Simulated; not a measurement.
# Simulated STM of Au(110)-(1x3)-S, shortbridge site, part 3 of 3

Aim: Tersoff-Hamann images and vacuum spectra of Au(110)-(1x3)-S, shortbridge site.

Plane-wave DFT, LDA, built-in PAW (the session's first sound run).

So far, work function, upper face (eV): step 2 (relaxation) 5.80.

## (3) Band densities for the images (continued)

Level of this step: plane-wave DFT, LDA, built-in PAW; Tersoff-Hamann images.

Band density in the ca plane at fractional y = 0.500, with atoms of Au and S within 0.2 Å of it.

Values in units of 1e-2 Å⁻³, 13 rows by 16 columns, each cell a mean:
```
0.3 0.3 0.2 0.2 0.1 0.1 0.2 0.2 5.5 6.1 0.4 0.0 0.0 0.0 0.0 0.0
0.1 0.2 0.7 0.5 0.2 0.8 0.5 0.1 1.2 1.3 0.2 0.0 0.0 0.0 0.0 0.0
0.1 0.2 0.8 0.6 0.2 0.9 0.4 0.2 0.1 0.1 0.0 0.0 0.0 0.0 0.0 0.0
0.1 0.1 0.1 0.2 0.1 0.2 0.2 0.2 0.1 0.0 0.0 0.0 0.0 0.0 0.0 0.0
0.1 0.1 0.1 0.1 0.1 0.1 0.1 0.2 0.1 0.0 0.0 0.0 0.0 0.0 0.0 0.0
0.1 0.1 0.3 0.3 0.1 0.4 0.4 0.2 0.0 0.0 0.0 0.0 0.0 0.0 0.0 0.0
0.1 0.1 0.6 0.4 0.1 0.9 0.5 0.2 0.0 0.0 0.0 0.0 0.0 0.0 0.0 0.0
0.1 0.1 0.3 0.2 0.1 0.3 0.3 0.2 0.1 0.0 0.0 0.0 0.0 0.0 0.0 0.0
0.1 0.1 0.0 0.1 0.1 0.1 0.1 0.2 0.1 0.0 0.0 0.0 0.0 0.0 0.0 0.0
0.1 0.1 0.2 0.2 0.1 0.2 0.2 0.2 0.1 0.0 0.0 0.0 0.0 0.0 0.0 0.0
0.1 0.2 0.9 0.6 0.2 1.1 0.5 0.2 0.1 0.1 0.0 0.0 0.0 0.0 0.0 0.0
0.2 0.2 0.5 0.4 0.2 0.5 0.4 0.1 2.0 2.3 0.2 0.0 0.0 0.0 0.0 0.0
0.3 0.3 0.1 0.1 0.1 0.1 0.2 0.1 4.8 5.1 0.3 0.0 0.0 0.0 0.0 0.0
```
Columns run along c (16.0 Å, from fractional 0.29 to 0.94 of the cell), rows up along a (12.2 Å). Atoms in or near the plane, at fractional coordinates: Au at (0.40, 0.17), Au at (0.40, 0.50), Au at (0.40, 0.83), Au at (0.52, 0.16), Au at (0.52, 0.50), Au at (0.52, 0.84), S at (0.65, 0.00).

Band density in the ca plane at fractional y = 0.500, with atoms of Au and S within 0.2 Å of it.

Ten even steps from '0' (0.00 Å⁻³) to '9' (0.38 Å⁻³), each cell a mean:
```
00000000000000000000002577310000000000000000
00000000000000000000001477310000000000000000
00000000000000000000000111100000000000000000
00000001100000011000000000000000000000000000
00000001100000111000000000000000000000000000
00000000000000000000000000000000000000000000
00000000000000000000000000000000000000000000
00000000000000000000000000000000000000000000
00000000000000000000000000000000000000000000
00000000000000000000000000000000000000000000
00000000000000000000000000000000000000000000
00000001100000011000000000000000000000000000
00000000000000011000000000000000000000000000
00000000000000000000000000000000000000000000
00000000000000000000000000000000000000000000
00000000000000000000000000000000000000000000
00000000000000000000000000000000000000000000
00000000000000000000000000000000000000000000
00000000000000000000000000000000000000000000
00000001100000111000000000000000000000000000
00000001100000011000000000000000000000000000
00000000000000000000000233100000000000000000
00000000000000000000002699410000000000000000
00000000000000000000001333210000000000000000
```
Columns run along c (16.0 Å, from fractional 0.29 to 0.94 of the cell), rows up along a (12.2 Å). Atoms in or near the plane, at fractional coordinates: Au at (0.40, 0.17), Au at (0.40, 0.50), Au at (0.40, 0.83), Au at (0.52, 0.16), Au at (0.52, 0.50), Au at (0.52, 0.84), S at (0.65, 0.00).

Band density in the ca plane at fractional y = 0.500, with atoms of Au and S within 0.2 Å of it.

Values in Å⁻³, 13 rows by 16 columns, each cell a mean:
```
0.01 0.01 0.01 0.01 0.01 0.01 0.02 0.02 0.25 0.27 0.02 0.00 0.00 0.00 0.00 0.00
0.01 0.01 0.07 0.05 0.01 0.08 0.04 0.01 0.05 0.06 0.01 0.00 0.00 0.00 0.00 0.00
0.00 0.01 0.08 0.05 0.01 0.09 0.03 0.01 0.00 0.00 0.00 0.00 0.00 0.00 0.00 0.00
0.01 0.01 0.01 0.01 0.01 0.02 0.01 0.01 0.01 0.00 0.00 0.00 0.00 0.00 0.00 0.00
0.01 0.01 0.01 0.01 0.01 0.01 0.01 0.02 0.01 0.00 0.00 0.00 0.00 0.00 0.00 0.00
0.01 0.01 0.04 0.03 0.01 0.04 0.03 0.01 0.00 0.00 0.00 0.00 0.00 0.00 0.00 0.00
0.00 0.01 0.08 0.05 0.01 0.09 0.04 0.01 0.00 0.00 0.00 0.00 0.00 0.00 0.00 0.00
0.01 0.01 0.02 0.02 0.01 0.03 0.02 0.01 0.00 0.00 0.00 0.00 0.00 0.00 0.00 0.00
0.01 0.01 0.01 0.01 0.01 0.01 0.01 0.02 0.01 0.00 0.00 0.00 0.00 0.00 0.00 0.00
0.01 0.01 0.02 0.02 0.01 0.02 0.01 0.01 0.01 0.00 0.00 0.00 0.00 0.00 0.00 0.00
0.00 0.01 0.09 0.05 0.01 0.11 0.04 0.01 0.01 0.01 0.00 0.00 0.00 0.00 0.00 0.00
0.01 0.01 0.05 0.04 0.01 0.06 0.04 0.01 0.09 0.10 0.01 0.00 0.00 0.00 0.00 0.00
0.01 0.01 0.01 0.01 0.01 0.01 0.02 0.02 0.22 0.23 0.02 0.00 0.00 0.00 0.00 0.00
```
Columns run along c (16.0 Å, from fractional 0.29 to 0.94 of the cell), rows up along a (12.2 Å). Atoms in or near the plane, at fractional coordinates: Au at (0.40, 0.17), Au at (0.40, 0.50), Au at (0.40, 0.83), Au at (0.52, 0.16), Au at (0.52, 0.50), Au at (0.52, 0.84), S at (0.65, 0.00).

By hand: a state at energy E under a flat barrier decays with κ = 0.512 √(barrier in eV) Å⁻¹. For the window at +0.2 V the mean barrier is 5.83 − (+0.10) = 5.73 eV, so κ = 1.23 Å⁻¹ for states at the zone centre; the fit gives 1.42 Å⁻¹. It is larger, as for states with momentum along the surface, which decay faster.

Over the biases and setpoints the corrugation runs from 1.2 to 2.0 Å.

## (4) Another functional: hamiltonian.xc = "rpbe"

This step: plane-wave DFT, RPBE, built-in PAW; Tersoff-Hamann images, but for the change named below.

The geometry is kept and the functional is RPBE; other changes against the main runs: but for the change named below files.

File input.yaml:

```yaml
crystal:
  lattice:
    - [12.24, 0.0, 0.0]
    - [0.0, 2.8849956672, 0.0]
    - [0.0, 0.0, 24.7598717329]
  atoms:
    - { symbol: Au, position: [0.0, 0.0, 0.3432974165] }
    - { symbol: Au, position: [0.33333333, 0.0, 0.3432974165] }
    - { symbol: Au, position: [0.66666667, 0.0, 0.3432974165] }
    - { symbol: Au, position: [0.16666667, 0.5, 0.40155692] }
    - { symbol: Au, position: [0.5, 0.5, 0.40155692] }
    - { symbol: Au, position: [0.83333333, 0.5, 0.40155692] }
    - { symbol: Au, position: [0.0, 0.0, 0.4601082357] }
    - { symbol: Au, position: [0.3340742688, 0.0, 0.4567188776] }
    - { symbol: Au, position: [0.6659257312, 0.0, 0.4567188776] }
    - { symbol: Au, position: [0.1642876509, 0.5, 0.5176655804] }
    - { symbol: Au, position: [0.5, 0.5, 0.5202722231] }
    - { symbol: Au, position: [0.8357123491, 0.5, 0.5176655804] }
    - { symbol: Au, position: [0.0, 0.0, 0.576540574] }
    - { symbol: Au, position: [0.3303695135, 0.0, 0.5674152632] }
    - { symbol: Au, position: [0.6696304865, 0.0, 0.5674152632] }
    - { symbol: S, position: [0.0, 0.5, 0.6509736818] }
kpoints:
  mp_grid: { grid: [6, 20, 1] }
hamiltonian:
  xc: rpbe
scf:
  occupations: { method: fermi_dirac, width: 0.05 }
  convergence: { dr2_threshold: 1.0e-09 }
  n_extra_bands: 31
efield:
  axis: 3
  dipole_correction: true
  ramp_position: 0.97
  ramp_width: 0.06
output:
  band_densities: [{ e_range: [-0.7, 0] }, { e_range: [0, 0.7] }]
  write_potential: true
  write_density: true
  volumetric_format: npy
```

Command:

```console
dft run input.yaml --threads 4 --pin off --max-ram 12288MiB --backend cpu --events-out ev --progress --plain --runs-dir out
```

Numbers of over 12 decimals in the logs are rounded to 6 here.

Log:

```text
[...]
Crystal: 16 atoms, lattice volume = 874.329 Å³
Basis set: ecut = 420 eV, 17071 PW (Γ)
Bands: 177, of which v1, the nominal top of the filled ones, is band 146 counted from 1 (145 counted from 0)
Symmetry: 4 space group operations
[...]
k-points: 44 of 120
[...]
SCF iter   1: F=—  HF=-198353.490364 eV  |F-HF|=—  |Δ(HF+E_count)|=         —  Δρ=3.56e-3  dr2=7.33e-1  ethr=1.77e-3  p=-0.083 e·Å  D=-1.71e-2 V/Å  ΔV_dip=0.42 eV  dr2_dipole=5.64e-2  V_vac-E_F(+/−)=5.02/4.59 eV  ⟨swp⟩=7.8  Hψ=34249  notcnv=0  defer=562
[...]
SCF iter  11: F=-198353.446775 eV  HF=-198353.446775 eV  |F-HF|=1.40e-9  |Δ(HF+E_count)|=   2.85e-9  Δρ=1.23e-7  dr2=1.62e-10  ethr=1.00e-12  p=-0.119 e·Å  D=-2.47e-2 V/Å  ΔV_dip=0.61 eV  dr2_dipole=1.83e-11  V_vac-E_F(+/−)=5.41/4.80 eV  ⟨swp⟩=20.2  Hψ=35395  notcnv=0
SCF 1 converged in 11 iterations: F = -198353.446775 eV  dr2 = 1.62e-10
[...]
SCF converged after 11 iterations
Free energy (F): -198353.446775 eV
[...]
Internal energy: -198353.397301 eV  (E = F + TS)
E sigma→0 (E₀):  -198353.422038 eV
Entropy (-TS):   -0.049475 eV (-3.092 meV/atom)
Fermi energy:    2.672106 eV
Dipole field:    D = -0.024671 V/Å  (p = -0.119209 e·Å, saw-weighted, corrected)
Work function:   Φ+ = 5.4147 eV   Φ− = 4.8038 eV
[...]
--- Band table (eV; the first three rows and the last of 44) ---
  k-point 0: bands = [... 142 lower, 0.9274, 1.1053, 1.2725, 1.4035, 1.6594, 2.3261, 2.3392, 3.2344, ... 27 higher]
  k-point 1: bands = [... 142 lower, 1.0260, 1.0585, 1.3967, 1.4955, 1.7495, 2.4170, 2.4422, 3.3245, ... 27 higher]
  k-point 2: bands = [... 142 lower, 0.9481, 1.3417, 1.6262, 1.7325, 2.0002, 2.6483, 2.7135, 3.5422, ... 27 higher]
  k-point 43: bands = [... 142 lower, 2.8480, 3.2233, 3.3829, 3.7360, 3.8139, 3.9665, 4.5369, 5.3641, ... 27 higher]
--- Band densities, each state counted as filled ---
  window                                       electrons  max residual (eV)  cut levels
  e_range: [-0.7, 0]                            4.533333             2.0e-6           0
  e_range: [0, 0.7]                             3.583333             3.2e-4           0
```

It took 6.8 min on 4 threads of Arm Neoverse V1, shared host; peak memory 7.8 GiB; 27 min of CPU time.

This step gave:

```yaml
energy_at_zero_smearing: -198353.4220 eV
work_function_upper_face: 5.415 eV
work_function_lower_face: 4.804 eV
dipole_along_the_normal: -0.1192 e·Å
decay_constant_at_minus_0p7_v: 1.376 Å⁻¹
decay_constant_at_plus_0p7_v: 1.298 Å⁻¹
step_between_the_vacuum_levels: 0.6109 eV
```

The work function comes to 5.41 eV, -0.41 eV from the first level.

## (5) Another functional: hamiltonian.xc = "pbe"

This step: plane-wave DFT, PBE, built-in PAW; Tersoff-Hamann images, but for the change named below.

The geometry is kept and the functional is PBE; other changes against the main runs: but for the change named below files.

Edit input.yaml of step 4 so:

```diff
@@ -25,3 +25,3 @@
 hamiltonian:
-  xc: rpbe
+  xc: pbe
 scf:
```

Log:

```text
[...]
Crystal: 16 atoms, lattice volume = 874.329 Å³
Basis set: ecut = 420 eV, 17071 PW (Γ)
Bands: 177, of which v1, the nominal top of the filled ones, is band 146 counted from 1 (145 counted from 0)
Symmetry: 4 space group operations
[...]
k-points: 44 of 120
[...]
SCF iter   1: F=—  HF=-198137.155460 eV  |F-HF|=—  |Δ(HF+E_count)|=         —  Δρ=3.06e-3  dr2=7.04e-1  ethr=1.77e-3  p=-0.083 e·Å  D=-1.71e-2 V/Å  ΔV_dip=0.42 eV  dr2_dipole=3.68e-2  V_vac-E_F(+/−)=5.11/4.69 eV  ⟨swp⟩=7.9  Hψ=34495  notcnv=0  defer=541
[...]
SCF iter  11: F=-198137.114461 eV  HF=-198137.114461 eV  |F-HF|=3.49e-10  |Δ(HF+E_count)|=   1.92e-9  Δρ=1.05e-7  dr2=1.77e-10  ethr=1.00e-12  p=-0.108 e·Å  D=-2.24e-2 V/Å  ΔV_dip=0.55 eV  dr2_dipole=6.51e-12  V_vac-E_F(+/−)=5.54/4.98 eV  ⟨swp⟩=20.3  Hψ=35312  notcnv=0
SCF 1 converged in 11 iterations: F = -198137.114461 eV  dr2 = 1.77e-10
[...]
SCF converged after 11 iterations
Free energy (F): -198137.114461 eV
[...]
Internal energy: -198137.064609 eV  (E = F + TS)
E sigma→0 (E₀):  -198137.089535 eV
Entropy (-TS):   -0.049852 eV (-3.116 meV/atom)
Fermi energy:    2.530941 eV
Dipole field:    D = -0.022383 V/Å  (p = -0.108150 e·Å, saw-weighted, corrected)
Work function:   Φ+ = 5.5355 eV   Φ− = 4.9813 eV
[...]
--- Band table (eV; the first three rows and the last of 44) ---
  k-point 0: bands = [... 142 lower, 0.8164, 0.9935, 1.1391, 1.2711, 1.5194, 2.1833, 2.1932, 3.0862, ... 27 higher]
  k-point 1: bands = [... 142 lower, 0.9129, 0.9356, 1.2645, 1.3630, 1.6107, 2.2746, 2.2964, 3.1768, ... 27 higher]
  k-point 2: bands = [... 142 lower, 0.8356, 1.2169, 1.4924, 1.5997, 1.8638, 2.5059, 2.5684, 3.3949, ... 27 higher]
  k-point 43: bands = [... 142 lower, 2.7072, 3.0697, 3.2365, 3.5930, 3.6727, 3.8152, 4.3859, 5.2047, ... 27 higher]
--- Band densities, each state counted as filled ---
  window                                       electrons  max residual (eV)  cut levels
  e_range: [-0.7, 0]                            4.466667             3.3e-6           0
  e_range: [0, 0.7]                             3.750000             1.1e-4           0
```

It took 6.8 min on 4 threads; peak memory 7.8 GiB; 27 min of CPU time.

This step gave:

- energy at zero smearing: -198137.0895 eV
- work function, upper face: 5.536 eV
- work function, lower face: 4.981 eV
- dipole along the normal: -0.1081 e·Å
- decay constant at -0.7 V: 1.389 Å⁻¹
- decay constant at +0.7 V: 1.317 Å⁻¹
- step between the vacuum levels: 0.5542 eV

The work function comes to 5.54 eV, -0.29 eV from the first level.

## (6) A changed input

This step: plane-wave DFT, LDA, built-in PAW; Tersoff-Hamann images.

A run with a changed input: it repeats the earlier run that gave the images with kpoints.mp_grid.grid from [6, 20, 1] to [2, 5, 1]; its output block differs too.

Edit input.yaml of step 5 so:

```diff
@@ -23,5 +23,5 @@
 kpoints:
-  mp_grid: { grid: [6, 20, 1] }
+  mp_grid: { grid: [2, 5, 1] }
 hamiltonian:
-  xc: pbe
+  xc: lda
 scf:
```

Log:

```text
[...]
Crystal: 16 atoms, lattice volume = 874.329 Å³
Basis set: ecut = 420 eV, 17071 PW (Γ)
Bands: 177, of which v1, the nominal top of the filled ones, is band 146 counted from 1 (145 counted from 0)
Symmetry: 4 space group operations
[...]
k-points: 6 of 10
[...]
SCF iter   1: F=—  HF=-193837.275715 eV  |F-HF|=—  |Δ(HF+E_count)|=         —  Δρ=5.21e-3  dr2=3.67e-1  ethr=1.77e-3  p=-0.083 e·Å  D=-1.71e-2 V/Å  ΔV_dip=0.42 eV  dr2_dipole=4.45e-2  V_vac-E_F(+/−)=5.53/5.11 eV  ⟨swp⟩=8.2  Hψ=4793  notcnv=0  defer=59
[...]
SCF iter  12: F=-193837.215429 eV  HF=-193837.215429 eV  |F-HF|=3.38e-9  |Δ(HF+E_count)|=   2.03e-8  Δρ=3.12e-7  dr2=9.09e-10  ethr=1.00e-12  p=-0.073 e·Å  D=-1.50e-2 V/Å  ΔV_dip=0.37 eV  dr2_dipole=2.42e-11  V_vac-E_F(+/−)=5.84/5.47 eV  ⟨swp⟩=20.0  Hψ=5235  notcnv=0
SCF 1 converged in 12 iterations: F = -193837.215429 eV  dr2 = 9.09e-10
[...]
SCF converged after 12 iterations
Free energy (F): -193837.215429 eV
[...]
Internal energy: -193837.165615 eV  (E = F + TS)
E sigma→0 (E₀):  -193837.190522 eV
Entropy (-TS):   -0.049815 eV (-3.113 meV/atom)
Fermi energy:    2.092207 eV
Dipole field:    D = -0.015016 V/Å  (p = -0.072554 e·Å, saw-weighted, corrected)
Work function:   Φ+ = 5.8407 eV   Φ− = 5.4689 eV
[...]
--- Band table (eV; the first three rows and the last of 6) ---
  k-point 0: bands = [... 142 lower, 0.5794, 0.7587, 0.8460, 0.9492, 1.2247, 1.8244, 1.8361, 2.7551, ... 27 higher]
  k-point 1: bands = [... 142 lower, 0.8861, 1.3136, 1.7138, 2.0204, 2.0778, 2.5812, 2.8353, 2.9895, ... 27 higher]
  k-point 2: bands = [... 142 lower, 1.8615, 2.4774, 2.6746, 3.3001, 3.9102, 4.0673, 4.3360, 4.6192, ... 27 higher]
  k-point 5: bands = [... 142 lower, 1.7817, 2.0979, 2.5263, 3.4547, 3.5786, 4.0536, 4.1690, 4.4134, ... 27 higher]
--- Band densities, each state counted as filled ---
  window                                       electrons  max residual (eV)  cut levels
  e_range: [-0.7, 0]                            4.800000             3.0e-6           0
  e_range: [0, 0.7]                             3.600000             1.6e-4           0
```

The job ended after 53 s (4 threads; peak memory 3.1 GiB; 3.5 min of CPU time).

```tsv
quantity	this run	earlier run	difference
work function, upper face (eV)	5.841	5.829	0.012
work function, lower face (eV)	5.469	5.387	0.082
dipole along the normal (e·Å)	-0.07255	-0.08616	0.014
decay constant at -0.7 V (Å⁻¹)	1.419	1.422	-0.0030
decay constant at +0.7 V (Å⁻¹)	1.320	1.353	-0.033
```

What moves beyond 0.01 in its unit (for the dipole 0.5 % and 5e-5 e·Å): dipole along the normal (+0.0136 e·Å), work function, lower face (+0.0816 eV), decay constant at +0.7 V (-0.0334 Å⁻¹) and work function, upper face (+0.0119 eV).

The change shows in the results, which are not taken further.

## (7) The same run with other settings: hamiltonian.xc = "pbesol"

This step: plane-wave DFT, LDA, built-in PAW; Tersoff-Hamann images, but for the change named below.

Another changed input: it repeats the earlier run that gave the images with hamiltonian.xc from lda to pbesol; its output block differs too.

Edit input.yaml of step 6 so:

```diff
@@ -23,5 +23,5 @@
 kpoints:
-  mp_grid: { grid: [2, 5, 1] }
+  mp_grid: { grid: [6, 20, 1] }
 hamiltonian:
-  xc: lda
+  xc: pbesol
 scf:
```

Log:

```text
[...]
Crystal: 16 atoms, lattice volume = 874.329 Å³
Basis set: ecut = 420 eV, 17071 PW (Γ)
Bands: 177, of which v1, the nominal top of the filled ones, is band 146 counted from 1 (145 counted from 0)
Symmetry: 4 space group operations
[...]
k-points: 44 of 120
[...]
SCF iter   1: F=—  HF=-195985.533099 eV  |F-HF|=—  |Δ(HF+E_count)|=         —  Δρ=4.15e-3  dr2=4.57e-1  ethr=1.77e-3  p=-0.083 e·Å  D=-1.71e-2 V/Å  ΔV_dip=0.42 eV  dr2_dipole=5.25e-3  V_vac-E_F(+/−)=5.24/4.82 eV  ⟨swp⟩=8.1  Hψ=34847  notcnv=0  defer=546
[...]
SCF iter  11: F=-195985.488377 eV  HF=-195985.488377 eV  |F-HF|=6.40e-10  |Δ(HF+E_count)|=   1.48e-9  Δρ=1.08e-7  dr2=1.86e-10  ethr=1.00e-12  p=-0.098 e·Å  D=-2.03e-2 V/Å  ΔV_dip=0.50 eV  dr2_dipole=1.51e-11  V_vac-E_F(+/−)=5.60/5.10 eV  ⟨swp⟩=22.2  Hψ=33877  notcnv=0
SCF 1 converged in 11 iterations: F = -195985.488377 eV  dr2 = 1.86e-10
[...]
SCF converged after 11 iterations
Free energy (F): -195985.488377 eV
[...]
Internal energy: -195985.436981 eV  (E = F + TS)
E sigma→0 (E₀):  -195985.462679 eV
Entropy (-TS):   -0.051396 eV (-3.212 meV/atom)
Fermi energy:    2.404055 eV
Dipole field:    D = -0.020272 V/Å  (p = -0.097952 e·Å, saw-weighted, corrected)
Work function:   Φ+ = 5.6014 eV   Φ− = 5.0994 eV
[...]
--- Band table (eV; the first three rows and the last of 44) ---
  k-point 0: bands = [... 142 lower, 0.7308, 0.9073, 1.0215, 1.1603, 1.4071, 2.0590, 2.0658, 2.9509, ... 27 higher]
  k-point 1: bands = [... 142 lower, 0.8222, 0.8332, 1.1510, 1.2517, 1.4970, 2.1512, 2.1696, 3.0439, ... 27 higher]
  k-point 2: bands = [... 142 lower, 0.7464, 1.1098, 1.3816, 1.4872, 1.7469, 2.3834, 2.4434, 3.2665, ... 27 higher]
  k-point 43: bands = [... 142 lower, 2.5818, 2.9047, 3.0865, 3.4523, 3.5358, 3.6697, 4.2383, 5.0433, ... 27 higher]
--- Band densities, each state counted as filled ---
  window                                       electrons  max residual (eV)  cut levels
  e_range: [-0.7, 0]                            4.533333             4.2e-6           0
  e_range: [0, 0.7]                             3.766667             2.0e-4           0
```

Run time: 6.9 min. Hardware: 4 threads; peak memory 7.8 GiB; 27 min of CPU time.

This step gave:

```
energy at zero smearing        : -195985.4627 eV
work function, upper face      : 5.601 eV
work function, lower face      : 5.099 eV
dipole along the normal        : -0.09795 e·Å
decay constant at -0.7 V       : 1.395 Å⁻¹
decay constant at +0.7 V       : 1.325 Å⁻¹
step between the vacuum levels : 0.5019 eV
```

```tsv
quantity	this run	earlier run	difference
work function, upper face (eV)	5.601	5.829	-0.23
work function, lower face (eV)	5.099	5.387	-0.29
dipole along the normal (e·Å)	-0.09795	-0.08616	-0.012
decay constant at -0.7 V (Å⁻¹)	1.395	1.422	-0.026
decay constant at +0.7 V (Å⁻¹)	1.325	1.353	-0.028
```

What moves beyond 0.01 in its unit (for the dipole 0.5 % and 5e-5 e·Å): work function, lower face (-0.288 eV), dipole along the normal (-0.0118 e·Å), work function, upper face (-0.227 eV), decay constant at +0.7 V (-0.0278 Å⁻¹) and decay constant at -0.7 V (-0.0263 Å⁻¹).

## (8) Summary of results

```json
{
  "work function": "5.83 eV",
  "filled states, sample bias -0.2 V, setpoint the mean density at 5 Å": "corrugation 2.0 Å, highest over S",
  "filled states, sample bias -0.7 V, setpoint the mean density at 5 Å": "corrugation 1.8 Å, highest over S",
  "filled states, sample bias -1.5 V, setpoint the mean density at 3 Å": "corrugation 1.8 Å, highest over S",
  "filled states, sample bias -1.5 V, setpoint the mean density at 5 Å": "corrugation 1.5 Å, highest over S",
  "empty states, sample bias +0.2 V, setpoint the mean density at 5 Å": "corrugation 2.0 Å, highest over S",
  "empty states, sample bias +0.7 V, setpoint the mean density at 5 Å": "corrugation 2.0 Å, highest over S",
  "empty states, sample bias +1.5 V, setpoint the mean density at 3 Å": "corrugation 1.6 Å, highest over S",
  "empty states, sample bias +1.5 V, setpoint the mean density at 5 Å": "corrugation 1.2 Å, highest over S"
}
```

**Reading.** The bright spots lie over S in the filled states and over S in the empty states, with corrugations from 1.2 to 2.0 Å. Between 3 and 5 Å the density falls as exp(−2κz) with κ from 1.27 to 1.44 Å⁻¹, so the current drops by a factor of 13 to 18 per ångström. The Tersoff-Hamann model takes an s-wave tip and leaves out forces between tip and sample. The in-plane cell was held at the value typed in, not relaxed. Spin-orbit coupling is left out, which matters for the bands of elements this heavy.

[Logs are printed without paths, hosts, clocks, repeated set-up lines and the standing remarks that a program may print on its own settings, such as how far it seeks lower states.]

[Hosts, paths, dates, database ids (printed as entryN), source tags and the programs' standing remarks are cut or masked in the printed files.]
